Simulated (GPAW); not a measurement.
# SnI2 (1T monolayer): G0W0 on several meshes in GPAW

Wanted: mesh dependence and cost of G0W0 for SnI2 (1T monolayer).

Program: GPAW 26.7.0. Level of theory: LDA and many-body steps on it, plane waves. Results are calculated unless marked as measured.

Report form: the programs' logs are mostly left out.

### 1. Set-up

The cell holds 3 atoms: 1 Sn and 2 I. Cell: a = 4.389 Å, b = 4.389 Å, c = 14.400 Å, α = 90.0°, β = 90.0°, γ = 120.0°. Vacuum lies along c.

As a file:

```
Sn I
1.0
     4.38936    0.00000    0.00000
    -2.19468    3.80130    0.00000
     0.00000    0.00000   14.40000
Sn I
1 2
Direct
  0.00000 0.00000 0.50000
  0.33333 0.66667 0.62732
  0.66667 0.33333 0.37268
```

The structure was relaxed with LDA. The runs that relaxed it are not among those shown. Spin-orbit coupling is left out unless a step names it.

### 2. Empty states on the mesh, 9×9×1 mesh, 555 bands

This step: GPAW 26.7.0; DFT, LDA, plane waves, PAW.

The sums over transitions need many empty states on a uniform mesh; this step solves for them.

Contents of run.py:

```python
import json
import numpy as np
from gpaw.mpi import world
from gpaw import GPAW

calc = GPAW('gs.gpw').fixed_density(kpts={'size': (9, 9, 1), 'gamma': True},
    parallel={'domain': 1, 'band': 1},
    txt='nscf.txt')
calc.diagonalize_full_hamiltonian(nbands=555)
calc.write('full.gpw', mode='all')
res = {}
kpts = calc.get_ibz_k_points()
res['kpts'] = kpts
res['eigenvalues'] = [calc.get_eigenvalues(kpt=k) for k in range(len(kpts))]
res['n_electrons'] = calc.get_number_of_electrons()

if world.rank == 0:
    with open('result.json', 'w') as f:
        json.dump(res, f, default=lambda x: x.tolist())
```

On the command line:

```sh
> mpirun -n 12 gpaw python run.py
```

Run time: 2.8 min. Hardware: 12 MPI ranks of Arm Neoverse V2, shared host; peak memory 22 GiB; 29 min of CPU time.

Numbers from this step:

* gap: 1.868 eV
* k of the valence top: 0.2222, -0.1111, 0
* k of the conduction bottom: 0, 0, 0
* least direct gap: 2.321 eV
* k points computed: 12
* lowest point of the top converged band, above the valence top: 97.7750 eV

On this mesh the gap is 1.868 eV.

### 3. 9×9×1

Now the one-shot GW correction: screening in the RPA, then the self-energy of the levels asked for.

This step: G0W0 on LDA, plane waves, PAW.

Contents of run.py:

```python
import json
import numpy as np
from gpaw.mpi import world
from gpaw.response.g0w0 import G0W0

gw = G0W0('full.gpw',
    filename='gw',
    kpts=[0, 2],
    bands=(12, 16),
    ecut=60,
    nbands=253,
    truncation='2D',
    integrate_gamma='sphere',
    q0_correction=True,
    frequencies={'type': 'nonlinear', 'domega0': 0.15, 'omega2': 15.0},
    eta=0.1,
    nblocksmax=True)
gw.calculate()
res = {mode: {k: v for k, v in r.items() if k != 'sigma_eskwn'}
       for mode, r in gw.all_results.items()}

if world.rank == 0:
    with open('result.json', 'w') as f:
        json.dump(res, f, default=lambda x: x.tolist())
```

On the command line:

```sh
> mpirun -n 16 gpaw python run.py
```

It took 4.7 min on 16 MPI ranks; peak memory 7.3 GiB.

Numbers from this step:

- G0W0 gap on the points computed: 3.083 eV
- least direct G0W0 gap on the computed points: 3.574 eV
- Z at the valence top: 0.7602
- Z at the conduction bottom: 0.7828
- starting gap on the mesh: 1.868 eV
- k of the valence top: 0.2222, -0.1111, 0
- k of the conduction bottom: 0, 0, 0

The gap on the mesh goes from 1.87 eV to 3.08 eV, a correction of +1.21 eV.

### 4. Empty states on the mesh, 6×6×1 mesh, 263 bands

This step: DFT, LDA, plane waves, PAW.

Contents of run.py:

```python
import json
import numpy as np
from gpaw.mpi import world
from gpaw import GPAW

calc = GPAW('gs.gpw').fixed_density(kpts={'size': (6, 6, 1), 'gamma': True},
    nbands=306,
    convergence={'bands': 263},
    txt='nscf.txt')
calc.write('full.gpw', mode='all')
res = {}
kpts = calc.get_ibz_k_points()
res['kpts'] = kpts
res['eigenvalues'] = [calc.get_eigenvalues(kpt=k) for k in range(len(kpts))]
res['n_electrons'] = calc.get_number_of_electrons()

if world.rank == 0:
    with open('result.json', 'w') as f:
        json.dump(res, f, default=lambda x: x.tolist())
```

On the command line:

```sh
> mpirun -n 16 gpaw python run.py
```

Elapsed: 52 s, on 16 MPI ranks; peak memory 3 GiB.

This step gave:

- gap: 1.904 eV
- k of the valence top: 0.1667, 0, 0
- k of the conduction bottom: 0, 0, 0
- least direct gap: 2.321 eV
- k points computed: 7
- lowest point of the top converged band, above the valence top: 58.9383 eV

On this mesh the gap is 1.904 eV.

### 5. 6×6×1

This step: G0W0 on LDA, plane waves, PAW.

Contents of run.py:

```python
import json
import numpy as np
from gpaw.mpi import world
from gpaw.response.g0w0 import G0W0

gw = G0W0('full.gpw',
    filename='gw',
    kpts=[0, 1],
    bands=(12, 16),
    ecut=60,
    nbands=253,
    truncation='2D',
    integrate_gamma='sphere',
    q0_correction=True,
    frequencies={'type': 'nonlinear', 'domega0': 0.15, 'omega2': 15.0},
    eta=0.1,
    nblocksmax=True)
gw.calculate()
res = {mode: {k: v for k, v in r.items() if k != 'sigma_eskwn'}
       for mode, r in gw.all_results.items()}

if world.rank == 0:
    with open('result.json', 'w') as f:
        json.dump(res, f, default=lambda x: x.tolist())
```

On the command line:

```sh
> mpirun -n 16 gpaw python run.py
```

Run time: 64 s. Hardware: 16 MPI ranks; peak memory 6 GiB.

This step gave:

- G0W0 gap on the points computed: 3.129 eV
- least direct G0W0 gap on the computed points: 3.576 eV
- Z at the valence top: 0.7620
- Z at the conduction bottom: 0.7796
- starting gap on the mesh: 1.904 eV
- k of the valence top: 0.1667, 0, 0
- k of the conduction bottom: 0, 0, 0

Against G0W0 in GPAW (9×9×1 mesh, 253 bands, screening to 60 eV, full frequency, Hilbert transform), the gap moves by +0.045 eV.

### 6. Side by side

Times are wall times on 16 MPI ranks of Arm Neoverse V2, shared host, good to a factor of about two.

| run | mesh | bands | screening cutoff (eV) | DFT gap (eV) | gap on the mesh (eV) | direct (eV) | time |
| --- | --- | --- | --- | --- | --- | --- | --- |
| 9×9×1 | 9×9×1 | 253 | 60 | 1.868 | 3.083 | 3.574 | 4.7 min |
| 6×6×1 | 6×6×1 | 253 | 60 | 1.904 | 3.129 | 3.576 | 64 s |

### 7. What came out

| Item | Value |
| --- | --- |
| 9×9×1 | 3.083 eV |
| 6×6×1 | 3.129 eV |
| known limits | not at the basis limit; no spin-orbit coupling |

What this shows: 6×6×1: +0.045 eV against 9×9×1, +0.035 eV of it in the start. Bands and cutoff are finite, so the gap is not at the basis limit. The miss can reach some tenths of an eV and take either sign; the mesh is an error of its own. These stock PAW sets were not made for GW; the filled d or f shell of I lies in the frozen core, which bears on start and correction. In the G0W0 runs levels were corrected at 2 k points alone, so a gap called «on the mesh» is the least over those, and an edge elsewhere would be missed. The many-body steps are scalar-relativistic: spin-orbit coupling is not in them.

[Paths, hosts, dates, memory and timing lines, banners, echoed tables and standing remarks are left out of the program output.]

[Logs are printed without paths, hosts, clocks, repeated set-up lines and the standing remarks that a program may print on its own settings, such as how far it seeks lower states.]

[Runs of the session that timed out or met a known fault of the program may be left out.]

[Hosts, paths, dates, database ids (printed as entryN), source tags and the programs' standing remarks are cut or masked in the printed files.]
